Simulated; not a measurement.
**Metal on semiconductor: Si/CeO2/CoSi2**

Is Si/CeO2/CoSi2 a contact for electrons or for holes? The semiconductor is Si diamond(111), undoped, with its far face capped by hydrogen, and the metal is CoSi2 fluorite(111), with CeO2 fluorite(111) between them (whole trilayers). After relaxation the nearest pair at the metal is Si–O at 1.70 Å, along the normal. The common net has a side of 3.868 Å, which strains the semiconductor by +0.0 %, the layer between by +0.2 % and the metal by +2.1 %, against typed lattice constants near PBE's. The first steps treat the bulk crystals alone.

Main program and level: unnamed code; PBE DFT, plane waves, PAW files, in the first sound run; inputs show where later runs differ.

## (1) Starting point

Symmetry: Fd-3m, No. 227, cubic system. The conventional cell has a = 5.470 Å, b = 5.470 Å, c = 5.470 Å, α = 90.00°, β = 90.00°, γ = 90.00°. Nearest to Si lie 4 Si at 2.37 Å.

Coordinates:

```cif
data_structure
_symmetry_space_group_name_H-M 'P 1'
_symmetry_Int_Tables_number 1
_cell_length_a 3.8680
_cell_length_b 3.8680
_cell_length_c 9.4741
_cell_angle_alpha 90.000
_cell_angle_beta 90.000
_cell_angle_gamma 120.000
_cell_volume 122.76
loop_
_atom_site_label
_atom_site_type_symbol
_atom_site_fract_x
_atom_site_fract_y
_atom_site_fract_z
_atom_site_occupancy
Si1 Si 0.00000 0.00000 0.00000 1
Si2 Si 0.00000 0.00000 0.25000 1
Si3 Si 0.33333 0.66667 0.33333 1
Si4 Si 0.33333 0.66667 0.58333 1
Si5 Si 0.66667 0.33333 0.66667 1
Si6 Si 0.66667 0.33333 0.91667 1
```

## (2) Layer spacing of the electrode, 6 atoms, electrode Si diamond(111)

The electrode is held to the junction's net and relaxed along the normal; its spacing is used for the ideal lead layers.

input.yaml reads:

```yaml
crystal:
  lattice:
    - [3.868, 0.0, 0.0]
    - [-1.934, 3.3497862618, 0.0]
    - [0.0, 0.0, 9.474102032]
  atoms:
    - { symbol: Si, position: [0.0, 0.0, 0.0] }
    - { symbol: Si, position: [0.0, 0.0, 0.25] }
    - { symbol: Si, position: [0.3333333333, 0.6666666667, 0.3333333333] }
    - { symbol: Si, position: [0.3333333333, 0.6666666667, 0.5833333333] }
    - { symbol: Si, position: [0.6666666667, 0.3333333333, 0.6666666667] }
    - { symbol: Si, position: [0.6666666667, 0.3333333333, 0.9166666667] }
kpoints:
  mp_grid: { grid: [12, 12, 3] }
scf:
  occupations: { method: fermi_dirac, width: 0.1 }
  max_iter: 150
hamiltonian:
  xc: pbe
relax:
  f_tol: 0.01
  max_steps: 40
  cell: { fix: [a, b, angles] }
```

Run with:

```
$ dft run input.yaml --threads 8 --pin off --max-ram 24576MiB --backend cpu --events-out ev --progress --plain --runs-dir out
```

Numbers of over 12 decimals in the logs are rounded to 6 here.

Log:

```text
Engine: dft, aarch64-unknown-linux-gnu
Pseudopotentials: kind: paw
Pseudopotential: Si, paw, valence charge 4, recommended cutoff 420 eV (normal), Si.paw
Functional definition: PBE
  parameter kappa = 0.804
  parameter beta = 0.066725
  exchange = pbe_x(kappa = kappa, mu = beta*pi^2/3)
  correlation = pbe_c(beta = beta)
Crystal: 6 atoms, lattice volume = 122.756 Å³
Basis set: ecut = 420 eV, 2431 PW (Γ), exchange–correlation on 54×54×128 points (8 copies of the dense FFT grid, shifted against one another)
Bands: 18, of which v1, the nominal top of the filled ones, is band 12 counted from 1 (11 counted from 0)
Symmetry: 36 space group operations
Space group: R-3m (ITA 166), of the structure as read, at distance tolerance 5.0e-5 Å
k-points: 50 of 432
Non-local potential: Si, projectors of the file, l = 0: 2, l = 1: 2, l = 2: 2
PAW form: soft (Blöchl's): semilocal exchange-correlation on the pseudo side does not see the compensation charge
PAW one-centre angular grid: Si, 110 points (default); XC on 64 Gauss nodes
Initial density: superposition of atomic densities (neutral atoms: chi_scale 0, normalization atom), corrected by the library's trained network
Initial wavefunctions: pseudopotential atomic-orbital guess
Functional: x = pbe(κ = 0.804, μ = 0.219515), c = pbe(β = 0.066725)
SCF iter   1: F=—  HF=-3814.860064 eV  |F-HF|=—  |Δ(HF+E_count)|=         —  Δρ=1.29e-3  dr2=1.36e-3  ethr=1.77e-3  ⟨swp⟩=6.6  Hψ=5602  notcnv=0
preconditioner: auto → Resta (q_TF=auto, 2.079 Å⁻¹)  ε∞=5.4  [insulator: Δε(μ)=0.737 eV  Ē_g=7.830 eV  σ=0.100 eV  W_gap=0.95  n_scr=24 (ndim 8)  ℏωp=16.4 eV  f_vac=0.000  D(μ)=0.04/eV (n_scr^D=0)  ε∞_Penn≈5.4]
SCF iter   2: F=—  HF=-3814.861012 eV  |F-HF|=—  |Δ(HF+E_count)|=   9.48e-4  Δρ=6.96e-4  dr2=4.14e-4  ethr=5.68e-6  ⟨swp⟩=2.3  Hψ=1814  notcnv=0
SCF iter   3: F=—  HF=-3814.861168 eV  |F-HF|=—  |Δ(HF+E_count)|=   1.56e-4  Δρ=8.37e-5  dr2=1.12e-5  ethr=1.73e-6  ⟨swp⟩=2.0  Hψ=1500  notcnv=0
SCF iter   4: F=—  HF=-3814.861179 eV  |F-HF|=—  |Δ(HF+E_count)|=   1.05e-5  Δρ=2.15e-5  dr2=9.43e-7  ethr=4.66e-8  ⟨swp⟩=2.0  Hψ=1500  notcnv=0
iter 5 did not close the SCF: its close was put off for the readings that it lacked (scf_convergence_deferred on its scf_iter line)
SCF iter   5: F=-3814.861179 eV  HF=-3814.861179 eV  |F-HF|=2.62e-8  |Δ(HF+E_count)|=   9.27e-7  Δρ=4.84e-6  dr2=1.59e-8  ethr=3.93e-9  ⟨swp⟩=2.0  Hψ=1496  notcnv=0
SCF iter   6: F=-3814.861179 eV  HF=-3814.861179 eV  |F-HF|=8.64e-11  |Δ(HF+E_count)|=   3.07e-8  Δρ=1.61e-6  dr2=2.12e-9  ethr=6.62e-11  ⟨swp⟩=2.1  Hψ=3021  notcnv=0
SCF 1 converged in 6 iterations: F = -3814.861179 eV  dr2 = 2.12e-9
  greatest PAW one-centre occupation: 0.633 electrons in one spin orbital (limit 2), on the Si atom at site 5 (counted from 0), in its partial waves of l = 0
relax step   1: F+E_penalty+E_count = -3814.86117947 eV  Δ(F+E_penalty+E_count) = +0.000e0 eV  max|allowed force component| = 7.205e-4 eV/Å  Δτ_max = 0.0000 Å  P = +0.003 GPa  Ω = 122.756 Å³  fix = [a, b, alpha, beta, gamma]  reactions: a +0.005, b +0.005 GPa  (6 SCF iters, dr2 threshold 1.00e-7 eV, accepted)
Initial density: handed on by an earlier stage of this run
Initial wavefunctions: pseudopotential atomic-orbital guess (no wavefunctions were taken with the density)
iter 1 solved again at ethr=5.58e-8 eV; its pass at ethr=3.10e-3 eV (dr2=1.34e-5 eV) is discarded
SCF iter   1: F=—  HF=-3814.861178 eV  |F-HF|=—  |Δ(HF+E_count)|=         —  Δρ=1.44e-6  dr2=1.24e-9  ethr=5.58e-8  ⟨swp⟩=3.2  Hψ=8277  notcnv=0
eigensolver tolerance schedule: the retry pair's looser diagonalisation over-reported the residual by 10795.03 of it (diagonalisation noise at 0.24 of the residual, at the tolerance the schedule requests for it); recorded, not acted on — ethr = c·dr2/N_el stays at c = 1.0e-1
preconditioner: auto → Resta (q_TF=auto, 2.079 Å⁻¹)  ε∞=5.4  [insulator: Δε(μ)=0.739 eV  Ē_g=7.831 eV  σ=0.100 eV  W_gap=0.95  n_scr=24 (ndim 8)  ℏωp=16.4 eV  f_vac=0.000  D(μ)=0.04/eV (n_scr^D=0)  ε∞_Penn≈5.4]
SCF iter   2: F=—  HF=-3814.861179 eV  |F-HF|=—  |Δ(HF+E_count)|=   1.73e-6  Δρ=1.12e-6  dr2=1.09e-9  ethr=5.17e-12  ⟨swp⟩=3.2  Hψ=2074  notcnv=0
SCF iter   3: F=—  HF=-3814.861179 eV  |F-HF|=—  |Δ(HF+E_count)|=  1.06e-10  Δρ=4.08e-7  dr2=1.47e-10  ethr=4.54e-12  ⟨swp⟩=2.0  Hψ=1247  notcnv=0
SCF iter   4: F=-3814.861179 eV  HF=-3814.861179 eV  |F-HF|=1.36e-12  |Δ(HF+E_count)|=  3.59e-11  Δρ=1.71e-8  dr2=1.73e-13  ethr=1.00e-12  ⟨swp⟩=4.0  Hψ=2907  notcnv=0
SCF 2 converged in 4 iterations: F = -3814.861179 eV  dr2 = 1.73e-13
relax step   2: F+E_penalty+E_count = -3814.86117947 eV  Δ(F+E_penalty+E_count) = -2.924e-10 eV  max|allowed force component| = 7.204e-4 eV/Å  Δτ_max = 0.0000 Å  P = +0.003 GPa  Ω = 122.756 Å³  fix = [a, b, alpha, beta, gamma]  reactions: a +0.005, b +0.005 GPa  stress off target by 1.20e-3 GPa on what of the cell is left free  SCF on the basis re-selected at this cell (its energy is not comparable with the rows above)  (4 SCF iters)
basis re-selected at this cell: Δ(F+E_penalty+E_count) = -2.924e-10 eV, ΔP = +0.000 GPa vs the last step (what re-selecting the basis moved, of the pressure what is left beyond the Pulay correction that the steps carried, after the strain that the cell walked since its last selection, with what the two solves' SCF thresholds leave and, on support functions, any second-order correction that the steps lacked; it is no  [...]
SCF converged after 4 iterations
Free energy (F): -3814.861179 eV
Harris-Foulkes:  -3814.861179 eV  (|F-HF|=1.36e-12)
Internal energy: -3814.858964 eV  (E = F + TS)
E sigma→0 (E₀):  -3814.860071 eV
Entropy (-TS):   -0.002216 eV (-0.369 meV/atom)
Fermi energy:    6.322458 eV
--- Per-component energies (eV) ---
  E_band       = 24.043848
  E_kinetic    = 240.400167
  E_local      = -168.417913  (includes V_loc(G=0)·N_el)
  E_nonlocal   = 155.251767
  E_hartree    = 45.515315
  E_xc         = -330.364243
  E_vxc        = -279.456073  (∫ρ·V_xc dr)
  E_paw        = -3076.584018  (= ΣΔE_a)
  E_vpaw       = -14.764767  (= ΣTr[D̂ρ^β])
  E_aug_tail   = 0.000038  (compensation charges beyond the density's cutoff)
  E_ewald      = -680.660077
  E_smearing   = -0.002216  (= −TS)
  E_closure    = 0.000000  (closes the sum)
  Σ components = -3814.861179   (vs F -3814.861179, Δ=0.00e0)
--- Forces (eV/Å), atoms counted from 1 ---
  atom   1  Si    -0.00000000     0.00000000    -0.00072036
  atom   2  Si     0.00000000    -0.00000000     0.00072036
  atom   3  Si     0.00000000     0.00000000    -0.00072036
  atom   4  Si     0.00000000    -0.00000000     0.00072036
  atom   5  Si    -0.00000000     0.00000000    -0.00072036
  atom   6  Si    -0.00000000    -0.00000000     0.00072036
  max |Σ_I F_I| component: 3.70e-17 eV/Å
--- Stress (GPa, compression-positive) ---
        0.004993      -0.000000       0.000000
        0.000000       0.004993       0.000000
        0.000000      -0.000000      -0.001198
  P = ⅓ Tr σ = 0.0029 GPa (0.029 kbar)
--- Relaxed structure (1 steps of the walk, 1 accepted, 1 SCFs on fresh bases) ---
  F+E_penalty+E_count = -3814.86117947 eV   max|allowed force component| = 7.204e-4 eV/Å   (the final SCF, on the basis selected at the relaxed cell)
  cell:  # Å, volume = 122.7557 Å³
    - [3.868000, 0.0, 0.0]
    - [-1.934000, 3.349786, 0.0]
    - [0.0, 0.0, 9.474102032]
  atoms:
    - { symbol: Si, position: [0.0, 0.0, 0.0] }
    - { symbol: Si, position: [0.0, 0.0, 0.250000] }
    - { symbol: Si, position: [0.333333, 0.666667, 0.333333] }
    - { symbol: Si, position: [0.333333, 0.666667, 0.583333] }
    - { symbol: Si, position: [0.666667, 0.333333, 0.666667] }
    - { symbol: Si, position: [0.666667, 0.333333, 0.916667] }
```

Run time: 1.7 s. Hardware: 8 threads of Arm Neoverse V2, shared host; peak memory 0.51 GiB.

Little changed from the start: no atom moved by 0.005 Å and no cell edge by 0.1 %.

This step gave:

```
free energy  : -3814.8612 eV
Fermi energy : 6.322 eV
pressure     : 0.002930 GPa
```

## (3) The strained electrode, 9 atoms, electrode CoSi2 fluorite(111)

System of this step: CoSi2. Symmetry: R-3m, No. 166, trigonal system. Conventional cell: a = 3.868 Å, b = 3.868 Å, c = 9.150 Å, α = 90.00°, β = 90.00°, γ = 120.00°. Nearest to Si lie 4 Co at 2.29 to 2.36 Å. Nearest to Co lie 8 Si at 2.29 to 2.36 Å. Farther neighbours are not listed.

The electrode is held to the junction's net and relaxed along the normal; its spacing is used for the ideal lead layers.

input.yaml, the sections that differ from step 2:

```yaml
crystal:
  lattice:
    - [3.868, 0.0, 0.0]
    - [-1.934, 3.3497862618, 0.0]
    - [0.0, 0.0, 9.150208531]
  atoms:
    - { symbol: Si, position: [0.0, 0.0, 0.0] }
    - { symbol: Co, position: [0.3333333333, 0.6666666667, 0.0833333333] }
    - { symbol: Si, position: [0.6666666667, 0.3333333333, 0.1666666667] }
    - { symbol: Si, position: [0.3333333333, 0.6666666667, 0.3333333333] }
    - { symbol: Co, position: [0.6666666667, 0.3333333333, 0.4166666667] }
    - { symbol: Si, position: [0.0, 0.0, 0.5] }
    - { symbol: Si, position: [0.6666666667, 0.3333333333, 0.6666666667] }
    - { symbol: Co, position: [0.0, 0.0, 0.75] }
    - { symbol: Si, position: [0.3333333333, 0.6666666667, 0.8333333333] }
# kpoints, scf, hamiltonian, relax: as in step 2
```

Log:

```text
[...]
Crystal: 9 atoms, lattice volume = 118.559 Å³
Basis set: ecut = 420 eV, 2311 PW (Γ), exchange–correlation on 54×54×128 points (8 copies of the dense FFT grid, shifted against one another)
Bands: 47, of which v1, the nominal top of the filled ones, is band 38 counted from 1 (37 counted from 0)
Symmetry: 36 space group operations
[...]
k-points: 50 of 432
[...]
SCF iter   1: F=—  HF=-19197.470447 eV  |F-HF|=—  |Δ(HF+E_count)|=         —  Δρ=3.87e-3  dr2=1.89e-2  ethr=1.77e-3  ⟨swp⟩=7.5  Hψ=9926  notcnv=0  defer=10
[...]
SCF iter   8: F=-19197.470920 eV  HF=-19197.470920 eV  |F-HF|=8.91e-9  |Δ(HF+E_count)|=   1.78e-7  Δρ=5.11e-6  dr2=1.72e-8  ethr=1.33e-10  ⟨swp⟩=4.5  Hψ=7793  notcnv=0
SCF 1 converged in 8 iterations: F = -19197.470920 eV  dr2 = 1.72e-8
[...]
relax step   1: F+E_penalty+E_count = -19197.47092034 eV  Δ(F+E_penalty+E_count) = +0.000e0 eV  max|allowed force component| = 3.443e-1 eV/Å  Δτ_max = 0.0000 Å  P = -4.131 GPa  Ω = 118.559 Å³  fix = [a, b, alpha, beta, gamma]  reactions: a -7.587, b -7.587 GPa  (8 SCF iters, dr2 threshold 1.00e-7 eV, accepted)
Crystal: 9 atoms, lattice volume = 118.623 Å³
[...]
SCF iter   6: F=-19197.490106 eV  HF=-19197.490106 eV  |F-HF|=1.02e-9  |Δ(HF+E_count)|=   1.88e-9  Δρ=1.77e-6  dr2=4.23e-9  ethr=4.30e-11  ⟨swp⟩=1.5  Hψ=7015  notcnv=0
SCF 2 converged in 6 iterations: F = -19197.490106 eV  dr2 = 4.23e-9
relax step   2: F+E_penalty+E_count = -19197.49010634 eV  Δ(F+E_penalty+E_count) = -1.919e-2 eV  max|allowed force component| = 2.098e-1 eV/Å  Δτ_max = 0.0110 Å  P = -4.322 GPa  Ω = 118.623 Å³  energy of the carried Pulay correction = -2.713e-5 eV  fix = [a, b, alpha, beta, gamma]  reactions: a -7.272, b -7.272 GPa  (6 SCF iters, dr2 threshold 9.00e-7 eV, accepted)
Crystal: 9 atoms, lattice volume = 118.564 Å³
[...]
SCF iter   6: F=-19197.501669 eV  HF=-19197.501669 eV  |F-HF|=5.31e-10  |Δ(HF+E_count)|=   3.43e-9  Δρ=2.41e-6  dr2=6.82e-9  ethr=6.41e-11  ⟨swp⟩=1.9  Hψ=7000  notcnv=0
SCF 3 converged in 6 iterations: F = -19197.501669 eV  dr2 = 6.82e-9
relax step   3: F+E_penalty+E_count = -19197.50166873 eV  Δ(F+E_penalty+E_count) = -1.156e-2 eV  max|allowed force component| = 4.017e-3 eV/Å  Δτ_max = 0.0186 Å  P = -4.326 GPa  Ω = 118.564 Å³  energy of the carried Pulay correction = -2.147e-6 eV  fix = [a, b, alpha, beta, gamma]  reactions: a -6.617, b -6.617 GPa  (6 SCF iters, dr2 threshold 9.00e-7 eV, accepted)
[...]
relax step   4: F+E_penalty+E_count = -19197.50170314 eV  Δ(F+E_penalty+E_count) = -3.441e-5 eV  max|allowed force component| = 3.722e-4 eV/Å  Δτ_max = 0.0002 Å  P = -4.420 GPa  Ω = 118.633 Å³  energy of the carried Pulay correction = -3.124e-5 eV  fix = [a, b, alpha, beta, gamma]  reactions: a -6.654, b -6.654 GPa  (6 SCF iters, dr2 threshold 1.66e-7 eV, accepted)
[...]
relax step   5: F+E_penalty+E_count = -19197.50173778 eV  Δ(F+E_penalty+E_count) = -3.464e-5 eV  max|allowed force component| = 3.708e-4 eV/Å  Δτ_max = 0.0000 Å  P = -4.420 GPa  Ω = 118.633 Å³  fix = [a, b, alpha, beta, gamma]  reactions: a -6.655, b -6.655 GPa  stress off target by 5.12e-2 GPa on what of the cell is left free  SCF on the basis re-selected at this cell (its energy is not comparable with the rows above)  (8 SCF iters)
[...]
relax step   6: F+E_penalty+E_count = -19197.50173221 eV  Δ(F+E_penalty+E_count) = +5.576e-6 eV  max|allowed force component| = 1.300e-4 eV/Å  Δτ_max = 0.0001 Å  P = -4.446 GPa  Ω = 118.652 Å³  energy of the carried Pulay correction = -8.368e-6 eV  fix = [a, b, alpha, beta, gamma]  reactions: a -6.668, b -6.668 GPa  (6 SCF iters, dr2 threshold 6.55e-9 eV, accepted)
[...]
SCF iter   8: F=-19197.501742 eV  HF=-19197.501742 eV  |F-HF|=3.64e-12  |Δ(HF+E_count)|=  3.64e-12  Δρ=5.63e-9  dr2=1.54e-14  ethr=1.00e-12  ⟨swp⟩=1.0  Hψ=4900  notcnv=0
SCF 7 converged in 8 iterations: F = -19197.501742 eV  dr2 = 1.54e-14
relax step   7: F+E_penalty+E_count = -19197.50174206 eV  Δ(F+E_penalty+E_count) = -9.850e-6 eV  max|allowed force component| = 1.304e-4 eV/Å  Δτ_max = 0.0000 Å  P = -4.446 GPa  Ω = 118.652 Å³  fix = [a, b, alpha, beta, gamma]  reactions: a -6.668, b -6.668 GPa  stress off target by 2.48e-3 GPa on what of the cell is left free  SCF on the basis re-selected at this cell (its energy is not comparable with the rows above)  (8 SCF iters)
[...]
SCF converged after 8 iterations
Free energy (F): -19197.501742 eV
[...]
Internal energy: -19197.399586 eV  (E = F + TS)
E sigma→0 (E₀):  -19197.450664 eV
Entropy (-TS):   -0.102156 eV (-11.351 meV/atom)
Fermi energy:    12.410758 eV
[...]
--- Forces (eV/Å), atoms counted from 1 ---
  atom   1  Si     0.00000000    -0.00000000     0.00013041
  atom   2  Co     0.00000000    -0.00000000     0.00000000
  atom   3  Si    -0.00000000     0.00000000    -0.00013041
  atom   4  Si    -0.00000000    -0.00000000     0.00013041
  atom   5  Co    -0.00000000     0.00000000    -0.00000000
  atom   6  Si    -0.00000000     0.00000000    -0.00013041
  atom   7  Si     0.00000000    -0.00000000     0.00013041
  atom   8  Co     0.00000000    -0.00000000     0.00000000
  atom   9  Si     0.00000000     0.00000000    -0.00013041
  max |Σ_I F_I| component: 1.23e-17 eV/Å
--- Stress (GPa, compression-positive) ---
       -6.668029       0.000000       0.000000
        0.000000      -6.668029      -0.000000
       -0.000000      -0.000000      -0.002481
  P = ⅓ Tr σ = -4.4462 GPa (-44.462 kbar)
--- Relaxed structure (5 steps of the walk, 5 accepted, 2 SCFs on fresh bases) ---
[...]
cell:  # Å, volume = 118.6521 Å³
    - [3.868000, 0, 0]
    - [-1.934000, 3.349786, 0]
    - [0, 0, 9.157397]
  atoms:
    - { symbol: Si, position: [5.61565179779425e-19, 0, 0.00320728] }
    - { symbol: Co, position: [0.333333, 0.666667, 0.083333] }
    - { symbol: Si, position: [0.666667, 0.333333, 0.163459] }
    - { symbol: Si, position: [0.333333, 0.666667, 0.336541] }
    - { symbol: Co, position: [0.666667, 0.333333, 0.416667] }
    - { symbol: Si, position: [-5.615651797794254e-19, 0, 0.496793] }
    - { symbol: Si, position: [0.666667, 0.333333, 0.669874] }
    - { symbol: Co, position: [0, 0, 0.750000] }
    - { symbol: Si, position: [0.333333, 0.666667, 0.830126] }
```

Wall time 14 s (8 threads); peak memory 0.73 GiB.

This run has no spin polarisation, although Co can carry a moment.

The steps of the relaxation:

```
step  energy less that of the first step (eV)  largest force component (eV/Å)  pressure (GPa)  volume (Å³)
   1                                   0.0000                          0.3443           -4.13       118.56
   2                                  -0.0192                          0.2098           -4.32       118.62
   3                                  -0.0307                          0.0040           -4.33       118.56
   4                                  -0.0308                          0.0004           -4.42       118.63
  5*                                  -0.0308                          0.0004           -4.42       118.63
   6                                  -0.0308                          0.0001           -4.45       118.65
  7*                                  -0.0308                          0.0001           -4.45       118.65
```

Relaxation steps marked * repeat the geometry before them on a plane-wave basis chosen anew for their cell, so energy and pressure can jump there.

The run keeps the 36 symmetry operations that it works with, so distortions that break them were not tested.

```
conventional cell, symmetrised  before  after  change
                         a (Å)   3.868  3.868  -0.0 %
                         b (Å)   3.868  3.868  -0.0 %
                         c (Å)   9.150  9.157  +0.1 %
              volume (Å³/atom)   13.17  13.18  +0.1 %
```

The atoms that moved most (Å, as changes of fractional coordinates times the final cell):

```
atom     dx     dy      dz  length
 Si6  0.000  0.000  -0.029   0.029
 Si9  0.000  0.000  -0.029   0.029
 Si3  0.000  0.000  -0.029   0.029
 Si7  0.000  0.000   0.029   0.029
 Si1  0.000  0.000   0.029   0.029
 Si4  0.000  0.000   0.029   0.029
```

Numbers from this step:

```
free energy  : -19197.5017 eV
Fermi energy : 12.41 eV
pressure     : -4.446 GPa
```

The relaxation ends with a largest force component of 1.3e-4 eV/Å.

(Continued in part 2 of 4.)

[Logs are printed without paths, hosts, clocks, repeated set-up lines and the standing remarks that a program may print on its own settings, such as how far it seeks lower states.]

[Hosts, paths, dates, database ids (printed as entryN), source tags and the programs' standing remarks are cut or masked in the printed files.]
